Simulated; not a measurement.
# Lattice dynamics of NaCl (model cell, started as zinc blende), part 2 of 3

Aim: the vibrations of NaCl (model cell, started as zinc blende), their spectra, and whether the structure is stable.

DFT PBE, scalar-relativistic, plane waves, PAW; PAW set soft_1.

So far. Step 3 (Tight relaxation): The forces vanish by symmetry and the pressure is 0.000 GPa, within the tolerances set. The cell now holds 30.58 Å³/atom. The relaxed cell has a = 6.254 Å (conventional setting).

The structure was built from a prototype and need not be the compound's stable phase.

## (4) Zone-centre response

The zone centre comes first: it holds the modes that light can see, as far as symmetry allows. The response to a homogeneous field gives the Born charges and the dielectric tensor, and its change with displacement the Raman tensors.

The input, input.yaml:

```yaml
crystal:
  lattice:
    - [0.0, 3.1271925821, 3.1271925821]
    - [3.1271925821, 0.0, 3.1271925821]
    - [3.1271925821, 3.1271925821, 0.0]
  atoms:
    - { symbol: Na, position: [0.0, 0.0, 0.0] }
    - { symbol: Cl, position: [0.25, 0.25, 0.25] }
kpoints:
  mp_grid: { grid: [8, 8, 8] }
hamiltonian:
  xc: pbe
  pseudopotentials: { kind: paw, paw: { folder: soft_1 } }
scf:
  occupations: { method: fixed }
output:
  eigenvalues: true
phonons:
  method: dfpt
  dielectric: true
  rigid_motions: translations
  raman: true
```

On the command line:

```
$ dft run input.yaml --threads 4 --pin off --max-ram 10240MiB --backend cpu --events-out ev --progress --plain --runs-dir out
```

Numbers of over 12 decimals in the logs are rounded to 6 here.

Output:

```text
[...]
Crystal: 2 atoms, lattice volume = 61.164 Å³
Basis set: ecut = 420 eV, 1243 PW (Γ), exchange–correlation on 60×60×60 points (8 copies of the dense FFT grid, shifted against one another)
Bands: 12, of which v1, the nominal top of the filled ones, is band 8 counted from 1 (7 counted from 0)
Symmetry: 24 space group operations
k-points: 95 of 512 (irreducible under 4 space group operations, time reversal used)
[...]
SCF iter   1: F=—  HF=-2570.402735 eV  |F-HF|=—  |Δ(HF+E_count)|=         —  Δρ=6.34e-2  dr2=1.98e0  ethr=3.10e-3  ⟨swp⟩=4.9  Hψ=6611  notcnv=0  defer=175
[...]
SCF iter   8: F=-2569.421845 eV  HF=-2569.421845 eV  |F-HF|=2.96e-11  |Δ(HF+E_count)|=  1.88e-10  Δρ=3.68e-7  dr2=3.54e-11  ethr=1.00e-12  ⟨swp⟩=9.0  Hψ=9308  notcnv=0
SCF 1 converged in 8 iterations: F = -2569.421845 eV  dr2 = 3.54e-11
[...]
DFPT response loops at Γ: preconditioner auto → none (the input reference at scf.mixing.eps_inf says where Resta's filter doesn't serve); β = 0.50; Broyden in place of MSR1
── the response to a field inside a basis, on 8×8×8 k-points: an SCF that follows is theirs, and a resumed run solves both again ──
Bands: 9, of which v1, the nominal top of the filled ones, is band 8 counted from 1 (7 counted from 0)
k-points: 60 of 512 (irreducible under 6 space group operations, time reversal used)
[...]
Eigensolver: Dense (60 Hₖ)
SCF iter   1: F=—  HF=-2569.420402 eV  |F-HF|=—  |Δ(HF+E_count)|=         —  Δρ=7.50e-5  dr2=4.90e-7  ethr=1.00e-1
[...]
SCF iter   5: F=-2569.420403 eV  HF=-2569.420403 eV  |F-HF|=5.46e-12  |Δ(HF+E_count)|=  6.91e-11  Δρ=1.35e-7  dr2=8.49e-12  ethr=1.79e-12
SCF 1 converged in 5 iterations: F = -2569.420403 eV  dr2 = 8.49e-12
[...]
SCF converged after 8 iterations
Free energy (F): -2569.421845 eV
[...]
Internal energy: -2569.421845 eV  (E = F + TS)
E sigma→0 (E₀):  -2569.421845 eV
Fermi energy:    -1.241864 eV
[...]
--- Band table (eV; the first three rows and the last of 95) ---
  k-point 0: bands = [... 4 lower, -13.3188, -1.2419, -1.2419, -1.2419, 3.6083, 9.7896, 9.7896, 9.7896]
  k-point 1: bands = [... 4 lower, -13.3005, -1.4235, -1.2552, -1.2552, 3.9544, 9.4076, 9.8850, 9.8850]
  k-point 2: bands = [... 4 lower, -13.2560, -1.7998, -1.2870, -1.2870, 4.7822, 8.6506, 9.7640, 9.7640]
  k-point 94: bands = [... 4 lower, -13.1514, -1.8845, -1.8254, -1.5678, 6.5494, 8.2309, 8.5535, 9.1930]
--- Phonons (Γ-DFPT): 2 representative perturbations + reference, on 95 of 512 k-points (Σ response iterations 6) ---
  k mesh reduced under 4 symmetry operations, with k and −k counted as one. Each operation leaves every solved perturbation unchanged. A smaller set is not considered because the run solves the response to a homogeneous field
  ASR residual: 8.407e-4 → 0.000e0 eV/Å²; symmetrization residual: 1.133e-7 eV/Å²
  ASR residual per site (eV/Å²): 8.41e-4 2.47e-4
  Γ frequencies (cm⁻¹): 0.00 0.00 0.00 184.65 184.65 184.65
  ε∞ (high-frequency dielectric tensor):
        2.074232     0.000000    -0.000000
       -0.000000     2.074232     0.000000
        0.000000     0.000000     2.074232
  ε⁰ (static dielectric tensor: ions relaxed, cell fixed):
        3.803834    -0.000000     0.000000
       -0.000000     3.803834     0.000000
        0.000000     0.000000     3.803834
  ε⁰ − ε∞ (ionic part):
        1.729602    -0.000000     0.000000
       -0.000000     1.729602     0.000000
        0.000000     0.000000     1.729602
  softest optical mode at Γ: 184.65 cm⁻¹; the repairs (sum rule, projections) moved no ω² at Γ by more than (3.15 cm⁻¹)²
  Born effective charges Z* (e; rows j = field, columns β = displacement):
    site 0:
         1.01107   -0.00000    0.00000
         0.00000    1.01107   -0.00000
         0.00000   -0.00000    1.01107
    site 1:
        -1.01107    0.00000   -0.00000
         0.00000   -1.01107    0.00000
        -0.00000    0.00000   -1.01107
  Z* charge neutrality: 4.097e-5 e pre-enforcement
  k-mesh period / interband length: 35.4 Å / 1.14 Å = 30.92 at k = (0.0000, 0.0000, 0.0000), direct gap 4.850 eV — 14 or more, which is no proof of convergence
  Raman tensors (in the event stream and the table raman_tensors.tsv): an entry may err by 4.4e-3 Å², one of the second-order susceptibility by 4.3e-3 pm/V (basis, points and sum rule); their sum over the sites missed zero by 2.329e-4 Å² ahead of its enforcement
  optical modes at Γ without the LO–TO term, one row a degenerate level:
      ω (cm⁻¹)  modes    IR ((D/Å)²/amu)  static Raman (Å⁴/amu)  depolarisation
        184.65      3             5.0734                 0.0996           0.750
  optical modes at Γ + LO–TO along q̂ = [1.0000, 0.0000, 0.0000]:
      ω (cm⁻¹)  modes    IR ((D/Å)²/amu)  static Raman (Å⁴/amu)  depolarisation
        184.65      2             3.3823                 0.0664           0.750
        250.05      1             1.6911                 0.0428           0.750
  optical modes at Γ + LO–TO along q̂ = [0.0000, 1.0000, 0.0000]:
      ω (cm⁻¹)  modes    IR ((D/Å)²/amu)  static Raman (Å⁴/amu)  depolarisation
        184.65      2             3.3823                 0.0664           0.750
        250.05      1             1.6911                 0.0428           0.750
  optical modes at Γ + LO–TO along q̂ = [0.0000, 0.0000, 1.0000]:
      ω (cm⁻¹)  modes    IR ((D/Å)²/amu)  static Raman (Å⁴/amu)  depolarisation
        184.65      2             3.3823                 0.0664           0.750
        250.05      1             1.6911                 0.0428           0.750
```

It took 32 s on 4 threads of Intel Xeon Platinum 8488C (Sapphire Rapids), shared host; peak memory 0.81 GiB; 2 min of CPU time.

This step gave:

```
sum-rule residual before enforcement                    : 8.41e-4 eV/Å²
miss of the charge sum rule                             : 4.10e-5 e
point group                                             : -43m
highest optical mode at the zone centre (no LO-TO term) : 184.7 cm⁻¹
lowest optical zone-centre mode                         : 184.7 cm⁻¹
mean high-frequency dielectric constant                 : 2.074
largest Born charge (third of the trace)                : 1.011 e
mean static dielectric constant                         : 3.804
top of the zone-centre spectrum with the field          : 250.1 cm⁻¹
```

Without the LO-TO term. Patterns of degenerate modes are one choice out of their space. Modes at Γ, with each element's share of the kinetic energy:

```csv
mode,frequency (cm⁻¹),symmetry,Na %,Cl %
1,0.0,acoustic,39,61
2,0.0,acoustic,39,61
3,0.0,acoustic,39,61
4,184.7,T2,61,39
5,184.7,T2,61,39
6,184.7,T2,61,39
```

Displacements in mode 5 (184.7 cm⁻¹), the largest set to 1:
```
Na1  0.00  1.00 -0.01
Cl2  0.00 -0.65  0.01
```

Optical modes at the zone centre, without and with the macroscopic field of the longitudinal modes; each column is sorted by frequency, so a row need not hold one and the same mode. Modes with and without the field, by row:

```csv
rank among optical modes,no field (cm⁻¹),"q along (1, 0, 0) (cm⁻¹)"
1,184.7,184.7
2,184.7,184.7
3,184.7,250.1
```

Born charge (rows field, columns displacement) (e), principal values of the symmetric part by kind of site:

```csv
atom,atoms with these values,low,middle,high,mean
Na1,1,1.01,1.01,1.01,1.01
Cl2,1,-1.01,-1.01,-1.01,-1.01
```

In full for Na1:

```
1.01 0.00 0.00
0.00 1.01 0.00
0.00 0.00 1.01
```

High-frequency dielectric tensor:

```
2.07 0.00 0.00
0.00 2.07 0.00
0.00 0.00 2.07
```

Static dielectric tensor (ions relaxed, fixed cell):

```
3.80 0.00 0.00
0.00 3.80 0.00
0.00 0.00 3.80
```

Transverse modes. Lines of the infrared spectrum (strongest = 100):

```csv
position (cm⁻¹),label,relative intensity
185,T2,100
```

Activity x (w_L - w)^4 (n + 1)/w, 532 nm, 300 K; modes without the macroscopic field alone. Lines of the Raman spectrum (strongest = 100):

```csv
position (cm⁻¹),label,relative intensity
185,T2,100
```

Static second-order susceptibility (pm/V), twice the coefficient d of second-harmonic generation. Second order susceptibility, by row:

```csv
field along,xx,yy,zz,yz,xz,xy
x,0,0,0,0.14,0,0
y,0,0,0,0,0.14,0
z,0,0,0,0,0,0.14
```

Before it was imposed, the acoustic sum rule was missed by 8.4e-4 eV/Å² and the charge sum rule by 4.1e-5 e. Small misses are needed for a sound result but don't prove that mesh and cutoff are converged. The lowest optical mode is real, 185 cm⁻¹.

## (5) Phonons on a q mesh

Stability and thermal properties need the whole zone. Linear response on a 4×4×4 q mesh gives force constants as far as a supercell of that size would, and the tensors from the zone-centre run are typed in so that the long-range dipole term is interpolated apart.

input.yaml, the sections that differ from step 4:

```yaml
phonons:
  method: dfpt
  qmesh: [4, 4, 4]
  temperatures: { t_max: 1000, t_step: 50 }
  qpath:
    path:
      - [[0.0, 0.0, 0.0], [-0.5, -0.5, 0.0], [-0.375, -0.375, 0.25]]
      - [[-0.375, 0.0, 0.375], [0.0, 0.0, 0.0], [0.0, 0.0, 0.5], [-0.5, -0.25, 0.25], [-0.5, -0.5, 0.0]]
    npoints: 10
  non_analytic_term:
    high_frequency_dielectric_tensor: [[2.0742, 0.0, 0.0], [0.0, 2.0742, 0.0], [0.0, 0.0, 2.0742]]
    born_effective_charges:
      - { species: Na, tensor: [[1.0111, 0.0, 0.0], [0.0, 1.0111, 0.0], [0.0, 0.0, 1.0111]] }
      - { species: Cl, tensor: [[-1.0111, 0.0, 0.0], [0.0, -1.0111, 0.0], [0.0, 0.0, -1.0111]] }
    source: "zone-centre run at this cell"
# crystal, kpoints, hamiltonian, scf, output: as in step 4
```

Output:

```text
Warning: phonons: the dynamical matrix that this run interpolates holds no multipole term above the dipole-dipole one, and a site of this crystal is no centre of inversion, so its interpolated transverse optical and acoustic branches and sound speeds can stay off near Gamma, and the density of states and the thermodynamics with them. What a run solves at a wave vector of phonons.qpoints, Gamma apart, where the deck admits one, is free of this, and under fd what a larger phonons.supercell samples
[...]
Crystal: 2 atoms, lattice volume = 61.164 Å³
Basis set: ecut = 420 eV, 1243 PW (Γ), exchange–correlation on 60×60×60 points (8 copies of the dense FFT grid, shifted against one another)
Bands: 12, of which v1, the nominal top of the filled ones, is band 8 counted from 1 (7 counted from 0)
Symmetry: 24 space group operations
k-points: 29 of 512 (time reversal used)
[...]
SCF iter   1: F=—  HF=-2570.402646 eV  |F-HF|=—  |Δ(HF+E_count)|=         —  Δρ=6.34e-2  dr2=1.98e0  ethr=3.10e-3  ⟨swp⟩=4.9  Hψ=2018  notcnv=0  defer=51
[...]
SCF iter   9: F=-2569.421845 eV  HF=-2569.421845 eV  |F-HF|=0.00e0  |Δ(HF+E_count)|=  1.00e-11  Δρ=5.63e-8  dr2=8.91e-13  ethr=1.00e-12  ⟨swp⟩=9.5  Hψ=2399  notcnv=0
SCF 1 converged in 9 iterations: F = -2569.421845 eV  dr2 = 8.91e-13
[...]
NSCF: frozen V_eff on 29 k-points
[...]
DFPT response loops at q = (0, 0, 0) (fractional): preconditioner auto → none (the input reference at scf.mixing.eps_inf says where Resta's filter doesn't serve); β = 0.50; Broyden in place of MSR1
[...]
SCF converged after 9 iterations
Free energy (F): -2569.421845 eV
[...]
Internal energy: -2569.421845 eV  (E = F + TS)
E sigma→0 (E₀):  -2569.421845 eV
Fermi energy:    -1.241862 eV
[...]
--- Band table (eV; the first three rows and the last of 29) ---
  k-point 0: bands = [... 4 lower, -13.3188, -1.2419, -1.2419, -1.2419, 3.6083, 9.7896, 9.7896, 9.7896]
  k-point 1: bands = [... 4 lower, -13.3005, -1.4235, -1.2552, -1.2552, 3.9544, 9.4076, 9.8850, 9.8850]
  k-point 2: bands = [... 4 lower, -13.2560, -1.7998, -1.2870, -1.2870, 4.7822, 8.6506, 9.7640, 9.7640]
  k-point 28: bands = [... 4 lower, -13.1514, -1.8845, -1.8254, -1.5678, 6.5494, 8.2309, 8.5535, 9.1930]
--- Phonons (Γ-DFPT): 2 representative perturbations + reference (Σ response iterations 6) ---
  ASR residual: 2.850e-4 → 0.000e0 eV/Å²; symmetrization residual: 2.526e-7 eV/Å²
  ASR residual per site (eV/Å²): 2.85e-4 1.23e-5
  Γ frequencies (cm⁻¹): 0.00 0.00 0.00 184.65 184.65 184.65
--- Phonons (arbitrary-q DFPT): 8 irreducible q on the 4×4×4 mesh ---
  q = [0.0000, 0.0000, 0.0000] (star 1, of the zone-centre solve; hermiticity 2.89e-7, symmetrization 2.87e-12): -0.00 -0.00 -0.00 184.65 184.65 184.65
  q = [0.0000, 0.0000, 0.2500] (star 8, 2 solved perturbations on 288 of 512 k-point pairs; hermiticity 1.82e-6, symmetrization 2.18e-12): 28.05 28.05 92.79 184.60 184.60 231.62
[...]
q = [0.0000, 0.2500, 0.2500] (star 6, 4 solved perturbations in 528 linear systems a pass and spin channel, the states on 164 of 512 k-point pairs; hermiticity 4.51e-7, symmetrization 7.40e-13): 47.79 47.79 89.52 185.01 185.01 231.92
[...]
sum rule: each row above includes the acoustic sum rule's correction from the zone centre's row sums; it moved no ω² by more than (1.84 cm⁻¹)²
  mesh force constants: q→R imaginary residual 1.73e-18; ASR residual 2.850e-4 → 0.000e0 eV/Å²; symmetrization residual 8.882e-16 eV/Å²
  interpolated dispersion: 63 rows × 6 modes
  density of states and harmonic sums: on the 20×20×20 q-mesh, interpolated from the force constants of a 4×4×4 supercell (with the dipole–dipole term of supplied tensors)
  largest difference from the sums on the solved wave vectors: F 1.14e-2 eV, S 1.55e-5 and C_V 4.00e-6 eV/K
  zero-point energy: 0.050914 eV/cell   skipped modes (ω ≤ 0): 3   left out of the sums: 6.25e-5 of the cell's modes: C_V's classical limit lies that fraction below 3 k_B per atom; for a crystal, a wire or a layer, F and S can be off by more, and a phonons.interpolated_qmesh denser along its periods is the remedy for the sampling
```

Run time: 46 s. Hardware: 4 threads; peak memory 1.1 GiB.

Numbers from this step:

```yaml
sum_rule_residual_before_enforcement: 2.85e-4 eV/Å²
lowest_frequency_on_the_path: 0 cm⁻¹
highest_frequency_on_the_path_or_at_a_solved_wavevector: 250.1 cm⁻¹
mean_frequency: 136.9 cm⁻¹
debye_temperature_second_moment: 279 K
logarithmic_mean_frequency: 118.3 cm⁻¹
lowest_mode_on_the_q_mesh_acoustic_modes_at_gamma_apart: 28.05 cm⁻¹
zero_point_energy_per_atom: 25.46 meV
heat_capacity_at_300_k: 23.90 J/(mol atoms K)
vibrational_entropy_at_300_k: 39.62 J/(mol atoms K)
edges_of_the_widest_gap_between_branches_on_path_and_mesh: 156.8, 175.1 cm⁻¹
```

Frequencies (cm⁻¹) solved at each irreducible wavevector; negative means imaginary. Frequencies by wavevector, by row:

```csv
q in reciprocal lattice units,star,mode 1,mode 2,mode 3,mode 4,mode 5,mode 6
0 0 0,1,0,0,0,184.7,184.7,184.7
0 0 0.25,8,28.1,28.1,92.8,184.6,184.6,231.6
0 0 -0.5,4,39.3,39.3,156.8,184.6,184.6,193.3
0 0.25 0.25,6,47.8,47.8,89.5,185,185,231.9
0 0.25 -0.5,24,56.4,82.6,137.1,184.6,186.8,196.1
0 0.25 -0.25,12,41.8,86.1,119.6,184.1,188.9,204.1
0 -0.5 -0.5,3,68.8,68.8,154.4,184.7,184.7,192.9
0.25 -0.5 -0.25,6,86,90.4,144.2,175.1,186.8,188.4
```

Interpolated from a 4×4×4 q mesh, with the LO-TO term (at Γ the limit along the path; where Γ stands inside the path, tables give the limit on arrival). Phonon branches along the path, in cm⁻¹:

```csv
point,branch 1,branch 2,branch 3,branch 4,branch 5,branch 6
Γ,0,0,0,185,185,250
halfway,48,48,90,185,185,232
X,69,69,154,185,185,193
halfway,66,80,152,183,185,191
U,60,99,146,179,185,191
jump to K,60,99,146,179,185,191
halfway,30,66,96,184,187,223
Γ,0,0,0,185,185,250
halfway,28,28,93,185,185,232
L,39,39,157,185,185,193
halfway,55,80,147,184,187,188
W,86,90,144,175,187,188
halfway,77,79,150,181,186,190
X,69,69,154,185,185,193
```

The phonon branches as a text plot (rows in cm⁻¹):

```
    245 |****                     *********
    234 |    ***                 *         **
    224 |       *               *            *
    214 |        *             *              *
    203 |         **         **                *
    193 |           ************                *****************
    182 |********************************************************
    172 |                                                ***
    162 |                                        *
    151 |           *******                     * *****     *****
    141 |         **       *                   *       *****
    130 |                   *
    120 |        *           **               *
    109 |       *              *             *
     99 |                ****   *
     89 |      *        *    **             *          ******
     78 |              *       * *         *          *  *  ***
     68 |    **   *******       *                    *  *      **
     57 |   *   **       ***     ***      *         * **
     47 |      *            ***                   ****
     36 |  * **                *  ***    *   ******
     26 |   *                   **  **     **
     16 | **                      ** *  ***
      5 |**                         *****
         Γ           X  U|K            Γ         L        W     X
```

[end of part 2 of 3]

[Logs are printed without paths, hosts, clocks, repeated set-up lines and the standing remarks that a program may print on its own settings, such as how far it seeks lower states.]

[Hosts, paths, dates, database ids (printed as entryN), source tags and the programs' standing remarks are cut or masked in the printed files.]
